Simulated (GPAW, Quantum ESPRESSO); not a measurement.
# Near-edge structure at the B K edge of MgB2 (P6/mmm), part 2 of 3

Do two independent programs agree on the B K edge of MgB2 (P6/mmm)? The same cell and functional are run with XSpectra and with GPAW.

Quantum ESPRESSO 7.5 and GPAW 26.7.0; core-hole supercells, plane-wave PAW PBE.

So far. Step 8 (Spectrum with XCH, B atom 2 (Quantum ESPRESSO)): The total-energy difference is 192.03 eV. One term is added: -5.59 eV, since the hole is spin-paired here and a spin-polarised one costs that much less in the free atom (computed apart). The photon energy is then 186.44 eV. The functional leaves an error of a few eV in such absolute values.

### Step 11. Spectrum without a core hole, B atom 2 (GPAW)

This cheap baseline ignores the attraction of the hole: it shows the absorber's empty states as they are in the ground state. The data set with a hole of occupation 0 only carries the core orbital.

xas.py reads:

```python
import numpy as np
from ase import Atoms
from ase.parallel import parprint, paropen
from gpaw import GPAW, PW, FermiDirac, Mixer, MixerDif, setup_paths
from gpaw.test import gen
setup_paths.insert(0, '.')
gen('B', name='nch1s', xcname='PBE', corehole=(1, 0, 0), write_xml=True)
from gpaw.mpi import world
world.barrier()

atoms = Atoms('MgB2',
    cell=[[3.085, 0, 0],
     [-1.5425, 2.67168837, 0],
     [0, 0, 3.523]],
    scaled_positions=[[0, 0, 0],
     [0.66666667, 0.33333333, 0.5],
     [0.33333333, 0.66666667, 0.5]],
    pbc=True)
atoms.calc = calc = GPAW(legacy_gpaw=True, mode=PW(500, force_complex_dtype=True), xc='PBE', setups={1: 'nch1s'},
    kpts={'size': (13, 13, 10), 'gamma': True}, occupations=FermiDirac(0.1),
    charge=0, mixer=Mixer(0.1, 5, 50), maxiter=150,
    convergence={'density': 0.0001, 'eigenstates': 1e-6}, txt='scf.txt')
energy = atoms.get_potential_energy() + calc.get_reference_energy()
ef = calc.get_fermi_level()
out = dict(energy=energy, fermi=ef, forces=atoms.get_forces().tolist())
parprint(f'all-electron energy {energy:.4f} eV, Fermi level {ef:.4f} eV')
ev = np.array([[calc.get_eigenvalues(k, s) for k in range(len(calc.get_ibz_k_points()))] for s in range(calc.get_number_of_spins())])
out['homo'], out['lumo'], out['counts'] = ev[ev < ef].max(), ev[ev > ef].min(), sorted(set((ev < ef).sum((0, 2)).tolist()))
out['filled'] = (ev[:, 0] < ef).sum(1).tolist()

from ase.units import Ha
from gpaw.xas import dipole_matrix_elements
nb = int(calc.get_number_of_electrons() / 2) + 21
top = nb
nscf = calc.fixed_density(kpts={'size': (11, 11, 9), 'gamma': True},
    convergence={'eigenstates': 1.0}, txt='nscf.txt')
nscf.diagonalize_full_hamiltonian(nbands=nb)
cell = atoms.cell.array
ops = [cell.T @ U.T @ np.linalg.inv(cell.T) for U in nscf.wfs.kd.symmetry.op_scc]
E = np.arange(-25, 34, 0.1)
fwhm = np.interp(E, [4, 25], [0.9, 3.5])
Y, X, zero, highest = 0, 0, 1e9, 1e9
for spin in range(nscf.get_number_of_spins()):
    wfs = nscf.wfs
    mine = wfs.bd.get_slice()  # this rank's bands
    A = dipole_matrix_elements(wfs.setups[1])
    eps = np.zeros((wfs.kd.nibzkpts, nb))
    d = np.zeros((3, A.shape[1], wfs.kd.nibzkpts, nb), complex)
    for kpt in wfs.kpt_u:
        if kpt.s == spin and 1 in kpt.P_ani:
            eps[kpt.k, mine] = kpt.eps_n * Ha
            d[:, :, kpt.k, mine] = (kpt.weight * wfs.nspins / 2) ** 0.5 * np.inner(A, kpt.P_ani[1])
    world.sum(eps)
    world.sum(d)
    T = np.einsum('amkn,bmkn->abkn', d, d.conj()).real
    T = sum(np.einsum('ai,ijkn,bj->abkn', R, T, R) for R in ops) / len(ops)
    empty = eps > ef
    zero, highest = min(zero, eps[empty].min()), min(highest, eps[:, top - 1].min())
    lines = [(eps, T, empty)] if spin == 0 else lines + [(eps, T, empty)]
for eps, T, empty in lines:
    f = np.einsum('aakn->akn', T).reshape(3, -1)
    x = eps.ravel() - zero
    w = np.interp(x, E, fwhm) / 2.35482
    g = np.exp(-0.5 * ((E[:, None] - x) / w) ** 2) / (w * (2 * np.pi) ** 0.5)
    Y = Y + (f * empty.ravel()) @ g.T
    X = X + (f * ~empty.ravel()) @ g.T
out.update(E=E.round(2).tolist(), xas=Y.tolist(), xes=X.tolist(), zero=zero, valid=highest - zero, nk=len(eps), nb=nb)
for i in range(0, len(E), 10):
    parprint(f'{E[i]:7.2f}', *(f'{v:10.3e}' for v in Y[:, i]))
import json
with paropen('out.json', 'w') as f:
    json.dump(out, f)
```

Command:

```
OMP_NUM_THREADS=1 mpirun -n 4 gpaw python xas.py
```

Hardware: 4 MPI ranks of Arm Neoverse V1, shared host.

The B K spectrum, B atom 2, no core hole (energy from the lowest empty level; intensity scaled to a mean of 1 over the first 20 eV; polarised curves are means over the symmetry-equivalent atoms):

```
E (eV)  isotropic  ε ⊥ c  ε ∥ c
  -2.0       0.00   0.00   0.00
  -1.0       0.00   0.01   0.00
   0.0       0.39   0.39   0.39
   1.0       0.35   0.12   0.80
   2.0       0.32   0.04   0.90
   3.0       0.36   0.06   0.97
   4.0       0.36   0.11   0.86
   5.0       0.49   0.26   0.95
   6.0       0.83   0.79   0.91
   7.0       1.03   1.00   1.10
   8.0       1.05   0.95   1.24
   9.0       0.98   0.90   1.16
  10.0       1.07   0.93   1.34
  11.0       1.14   1.04   1.34
  12.0       1.18   1.02   1.49
  13.0       1.30   1.24   1.43
  14.0       1.29   1.42   1.03
  15.0       1.41   1.71   0.81
  16.0       1.67   2.06   0.88
  17.0       1.78   2.28   0.79
  18.0       1.54   2.00   0.62
  19.0       1.11   1.34   0.65
  20.0       0.86   0.85   0.87
  21.0       0.86   0.70   1.18
  22.0       0.93   0.70   1.38
  23.0       0.89   0.67   1.32
  24.0       0.74   0.60   1.02
  25.0       0.57   0.52   0.67
  26.0       0.45   0.46   0.43
  27.0       0.43   0.47   0.35
  28.0       0.48   0.53   0.37
  29.0       0.56   0.63   0.41
  30.0       0.61   0.70   0.43
```

Main maxima below 24 eV (height): 0.4 eV (0.53), 3.4 eV (0.40), 8.2 eV (1.05), 16.9 eV (1.79) and 22.2 eV (0.93). 

The same matrix elements for filled bands give the B K emission of B atom 2 (ground-state approximation; energy from the lowest empty level, largest value 1):

```
E (eV)  emission
-24.00      0.00
-23.25      0.00
-22.50      0.00
-21.75      0.00
-21.00      0.00
-20.25      0.00
-19.50      0.00
-18.75      0.00
-18.00      0.00
-17.25      0.00
-16.50      0.00
-15.75      0.00
-15.00      0.00
-14.25      0.00
-13.50      0.00
-12.75      0.00
-12.00      0.00
-11.25      0.02
-10.50      0.04
 -9.75      0.06
 -9.00      0.08
 -8.25      0.09
 -7.50      0.13
 -6.75      0.23
 -6.00      0.26
 -5.25      0.37
 -4.50      0.43
 -3.75      0.61
 -3.00      0.72
 -2.25      1.00
 -1.50      0.91
 -0.75      0.68
  0.00      0.33
  0.75      0.01
  1.50      0.00
  2.25      0.00
  3.00      0.00
```

Emission maxima: -2.2 eV (1.00).

### Step 12. Reference energy of the supercell (GPAW)

Total energies of two programs can't be mixed, so the cell and mesh of GPAW's hole run get a reference energy of their own.

scf.py reads:

```python
import numpy as np
from ase import Atoms
from ase.parallel import parprint, paropen
from gpaw import GPAW, PW, FermiDirac, Mixer, MixerDif, setup_paths
from gpaw.test import gen
setup_paths.insert(0, '.')
gen('B', name='nch1s', xcname='PBE', corehole=(1, 0, 0), write_xml=True)
from gpaw.mpi import world
world.barrier()

atoms = Atoms('Mg9B18',
    cell=[[-4.6275, 2.67168837, -3.523],
     [-4.6275, -2.67168837, 3.523],
     [0, 5.34337674, 3.523]],
    scaled_positions=[[0, 0, 0],
     [0.33333333, 0.33333333, 0],
     [0.33333333, 0, 0.33333333],
     [0.66666667, 0.66666667, 0],
     [0, 0.66666667, 0.33333333],
     [0.66666667, 0.33333333, 0.33333333],
     [0, 0.33333333, 0.66666667],
     [0.66666667, 0, 0.66666667],
     [0.33333333, 0.66666667, 0.66666667],
     [0.72222222, 0.94444444, 0.27777778],
     [0.05555556, 0.27777778, 0.27777778],
     [0.05555556, 0.94444444, 0.61111111],
     [0.38888889, 0.61111111, 0.27777778],
     [0.72222222, 0.61111111, 0.61111111],
     [0.38888889, 0.27777778, 0.61111111],
     [0.72222222, 0.27777778, 0.94444444],
     [0.38888889, 0.94444444, 0.94444444],
     [0.05555556, 0.61111111, 0.94444444],
     [0.94444444, 0.05555556, 0.38888889],
     [0.27777778, 0.38888889, 0.38888889],
     [0.27777778, 0.05555556, 0.72222222],
     [0.61111111, 0.72222222, 0.38888889],
     [0.94444444, 0.72222222, 0.72222222],
     [0.61111111, 0.38888889, 0.72222222],
     [0.94444444, 0.38888889, 0.05555556],
     [0.61111111, 0.05555556, 0.05555556],
     [0.27777778, 0.72222222, 0.05555556]],
    pbc=True)
atoms.calc = calc = GPAW(legacy_gpaw=True, mode=PW(500, force_complex_dtype=True), xc='PBE', setups={9: 'nch1s'},
    kpts={'size': (4, 4, 4), 'gamma': True}, occupations=FermiDirac(0.1),
    charge=0, mixer=Mixer(0.1, 5, 50), maxiter=150,
    convergence={'density': 0.0001, 'eigenstates': 1e-6}, txt='scf.txt')
energy = atoms.get_potential_energy() + calc.get_reference_energy()
ef = calc.get_fermi_level()
out = dict(energy=energy, fermi=ef, forces=atoms.get_forces().tolist())
parprint(f'all-electron energy {energy:.4f} eV, Fermi level {ef:.4f} eV')
ev = np.array([[calc.get_eigenvalues(k, s) for k in range(len(calc.get_ibz_k_points()))] for s in range(calc.get_number_of_spins())])
out['homo'], out['lumo'], out['counts'] = ev[ev < ef].max(), ev[ev > ef].min(), sorted(set((ev < ef).sum((0, 2)).tolist()))
out['filled'] = (ev[:, 0] < ef).sum(1).tolist()
import json
with paropen('out.json', 'w') as f:
    json.dump(out, f)
```

Command:

```
OMP_NUM_THREADS=1 mpirun -n 4 gpaw python scf.py
```

Reference energy: -61236.105 eV with the cores included.

### Step 13. Spectrum with XCH, B atom 2 (GPAW)

The holes are 6.4 Å apart. The excited electron is kept in the cell, where it fills the lowest empty states and screens the hole. After the field has converged, empty bands are computed with the density fixed and the dipole matrix elements are summed.

xas.py reads:

```python
import numpy as np
from ase import Atoms
from ase.parallel import parprint, paropen
from gpaw import GPAW, PW, FermiDirac, Mixer, MixerDif, setup_paths
from gpaw.test import gen
setup_paths.insert(0, '.')
gen('B', name='fch1s', xcname='PBE', corehole=(1, 0, 1), write_xml=True)
from gpaw.mpi import world
world.barrier()

atoms = Atoms('Mg9B18',
    cell=[[-4.6275, 2.67168837, -3.523],
     [-4.6275, -2.67168837, 3.523],
     [0, 5.34337674, 3.523]],
    scaled_positions=[[0, 0, 0],
     [0.33333333, 0.33333333, 0],
     [0.33333333, 0, 0.33333333],
     [0.66666667, 0.66666667, 0],
     [0, 0.66666667, 0.33333333],
     [0.66666667, 0.33333333, 0.33333333],
     [0, 0.33333333, 0.66666667],
     [0.66666667, 0, 0.66666667],
     [0.33333333, 0.66666667, 0.66666667],
     [0.72222222, 0.94444444, 0.27777778],
     [0.05555556, 0.27777778, 0.27777778],
     [0.05555556, 0.94444444, 0.61111111],
     [0.38888889, 0.61111111, 0.27777778],
     [0.72222222, 0.61111111, 0.61111111],
     [0.38888889, 0.27777778, 0.61111111],
     [0.72222222, 0.27777778, 0.94444444],
     [0.38888889, 0.94444444, 0.94444444],
     [0.05555556, 0.61111111, 0.94444444],
     [0.94444444, 0.05555556, 0.38888889],
     [0.27777778, 0.38888889, 0.38888889],
     [0.27777778, 0.05555556, 0.72222222],
     [0.61111111, 0.72222222, 0.38888889],
     [0.94444444, 0.72222222, 0.72222222],
     [0.61111111, 0.38888889, 0.72222222],
     [0.94444444, 0.38888889, 0.05555556],
     [0.61111111, 0.05555556, 0.05555556],
     [0.27777778, 0.72222222, 0.05555556]],
    pbc=True)
atoms.calc = calc = GPAW(legacy_gpaw=True, mode=PW(500, force_complex_dtype=True), xc='PBE', setups={9: 'fch1s'},
    kpts={'size': (4, 4, 4), 'gamma': True}, occupations=FermiDirac(0.1),
    charge=-1, mixer=Mixer(0.1, 5, 50), maxiter=150,
    convergence={'density': 0.0001, 'eigenstates': 1e-6}, txt='scf.txt')
energy = atoms.get_potential_energy() + calc.get_reference_energy()
ef = calc.get_fermi_level()
out = dict(energy=energy, fermi=ef, forces=atoms.get_forces().tolist())
parprint(f'all-electron energy {energy:.4f} eV, Fermi level {ef:.4f} eV')
ev = np.array([[calc.get_eigenvalues(k, s) for k in range(len(calc.get_ibz_k_points()))] for s in range(calc.get_number_of_spins())])
out['homo'], out['lumo'], out['counts'] = ev[ev < ef].max(), ev[ev > ef].min(), sorted(set((ev < ef).sum((0, 2)).tolist()))
out['filled'] = (ev[:, 0] < ef).sum(1).tolist()

from ase.units import Ha
from gpaw.xas import dipole_matrix_elements
nb = int(calc.get_number_of_electrons() / 2) + 158
top, nb = nb, nb + 8 + nb // 12
nscf = calc.fixed_density(kpts={'size': (5, 5, 5), 'gamma': True}, nbands=nb,
    convergence={'bands': top, 'eigenstates': 5e-3}, maxiter=60, txt='nscf.txt')
cell = atoms.cell.array
ops = [cell.T @ U.T @ np.linalg.inv(cell.T) for U in nscf.wfs.kd.symmetry.op_scc]
E = np.arange(-6, 34, 0.1)
fwhm = np.interp(E, [4, 25], [0.9, 3.5])
Y, X, zero, highest = 0, 0, 1e9, 1e9
for spin in range(nscf.get_number_of_spins()):
    wfs = nscf.wfs
    mine = wfs.bd.get_slice()  # this rank's bands
    A = dipole_matrix_elements(wfs.setups[9])
    eps = np.zeros((wfs.kd.nibzkpts, nb))
    d = np.zeros((3, A.shape[1], wfs.kd.nibzkpts, nb), complex)
    for kpt in wfs.kpt_u:
        if kpt.s == spin and 9 in kpt.P_ani:
            eps[kpt.k, mine] = kpt.eps_n * Ha
            d[:, :, kpt.k, mine] = (kpt.weight * wfs.nspins / 2) ** 0.5 * np.inner(A, kpt.P_ani[9])
    world.sum(eps)
    world.sum(d)
    T = np.einsum('amkn,bmkn->abkn', d, d.conj()).real
    T = sum(np.einsum('ai,ijkn,bj->abkn', R, T, R) for R in ops) / len(ops)
    empty = eps > ef
    zero, highest = min(zero, eps[empty].min()), min(highest, eps[:, top - 1].min())
    lines = [(eps, T, empty)] if spin == 0 else lines + [(eps, T, empty)]
for eps, T, empty in lines:
    f = np.einsum('aakn->akn', T).reshape(3, -1)
    x = eps.ravel() - zero
    w = np.interp(x, E, fwhm) / 2.35482
    g = np.exp(-0.5 * ((E[:, None] - x) / w) ** 2) / (w * (2 * np.pi) ** 0.5)
    Y = Y + (f * empty.ravel()) @ g.T
    X = X + (f * ~empty.ravel()) @ g.T
out.update(E=E.round(2).tolist(), xas=Y.tolist(), xes=X.tolist(), zero=zero, valid=highest - zero, nk=len(eps), nb=nb)
for i in range(0, len(E), 10):
    parprint(f'{E[i]:7.2f}', *(f'{v:10.3e}' for v in Y[:, i]))
import json
with paropen('out.json', 'w') as f:
    json.dump(out, f)
```

Command:

```
OMP_NUM_THREADS=1 mpirun -n 4 gpaw python xas.py
```

The B K spectrum, B atom 2, excited-electron core hole (neutral cell) (energy from the lowest empty level; intensity scaled to a mean of 1 over the first 20 eV; polarised curves are means over the symmetry-equivalent atoms):

```
E (eV)  isotropic  ε ⊥ c  ε ∥ c
  -2.0       0.00   0.00   0.00
  -1.5       0.00   0.00   0.00
  -1.0       0.00   0.00   0.00
  -0.5       0.05   0.06   0.05
   0.0       0.25   0.21   0.31
   0.5       0.36   0.18   0.73
   1.0       0.34   0.05   0.93
   1.5       0.42   0.03   1.21
   2.0       0.40   0.04   1.10
   2.5       0.44   0.05   1.21
   3.0       0.50   0.09   1.32
   3.5       0.52   0.18   1.22
   4.0       0.57   0.28   1.15
   4.5       0.69   0.47   1.12
   5.0       1.00   0.96   1.09
   5.5       1.43   1.56   1.15
   6.0       1.65   1.86   1.22
   6.5       1.61   1.81   1.23
   7.0       1.55   1.65   1.35
   7.5       1.47   1.49   1.43
   8.0       1.34   1.35   1.31
   8.5       1.27   1.30   1.20
   9.0       1.28   1.33   1.18
   9.5       1.29   1.35   1.16
  10.0       1.29   1.37   1.14
  10.5       1.29   1.37   1.14
  11.0       1.30   1.37   1.16
  11.5       1.32   1.40   1.15
  12.0       1.35   1.49   1.09
  12.5       1.39   1.60   0.96
  13.0       1.39   1.69   0.78
  13.5       1.34   1.71   0.61
  14.0       1.27   1.65   0.52
  14.5       1.22   1.57   0.53
  15.0       1.19   1.48   0.60
  15.5       1.16   1.40   0.67
  16.0       1.09   1.30   0.68
  16.5       0.99   1.17   0.63
  17.0       0.86   1.01   0.56
  17.5       0.73   0.84   0.51
  18.0       0.62   0.67   0.51
  18.5       0.54   0.53   0.56
  19.0       0.50   0.42   0.66
  19.5       0.50   0.36   0.77
  20.0       0.52   0.34   0.89
  20.5       0.56   0.35   0.98
  21.0       0.59   0.37   1.02
  21.5       0.60   0.40   1.01
  22.0       0.59   0.41   0.94
  22.5       0.56   0.41   0.84
  23.0       0.51   0.41   0.71
  23.5       0.45   0.39   0.59
  24.0       0.40   0.37   0.47
  24.5       0.36   0.35   0.37
  25.0       0.33   0.34   0.30
  25.5       0.31   0.33   0.25
  26.0       0.30   0.34   0.23
  26.5       0.31   0.35   0.23
  27.0       0.33   0.38   0.24
  27.5       0.36   0.41   0.27
  28.0       0.40   0.46   0.30
  28.5       0.44   0.50   0.32
  29.0       0.47   0.53   0.35
  29.5       0.48   0.54   0.36
```

Main maxima below 24 eV (height): 1.6 eV (0.43), 6.1 eV (1.66), 12.8 eV (1.39) and 21.5 eV (0.60). 

The total-energy difference is 192.04 eV. With the free-atom term of -5.59 eV for this edge, the photon energy is 186.45 eV.

[end of part 2 of 3]

[Logs are printed without paths, hosts, clocks, repeated set-up lines and the standing remarks that a program may print on its own settings, such as how far it seeks lower states.]

[Hosts, paths, dates, database ids (printed as entryN), source tags and the programs' standing remarks are cut or masked in the printed files.]

[Lists of maxima count a maximum above −3 eV only where it reaches 4 % of the highest in the window and stands out from its surroundings by 2 % of it (1.5 % where it reaches 55 %); shoulders and weaker maxima are passed over, and of the rest the first, up to two pre-edge ones and the few strongest are named.]
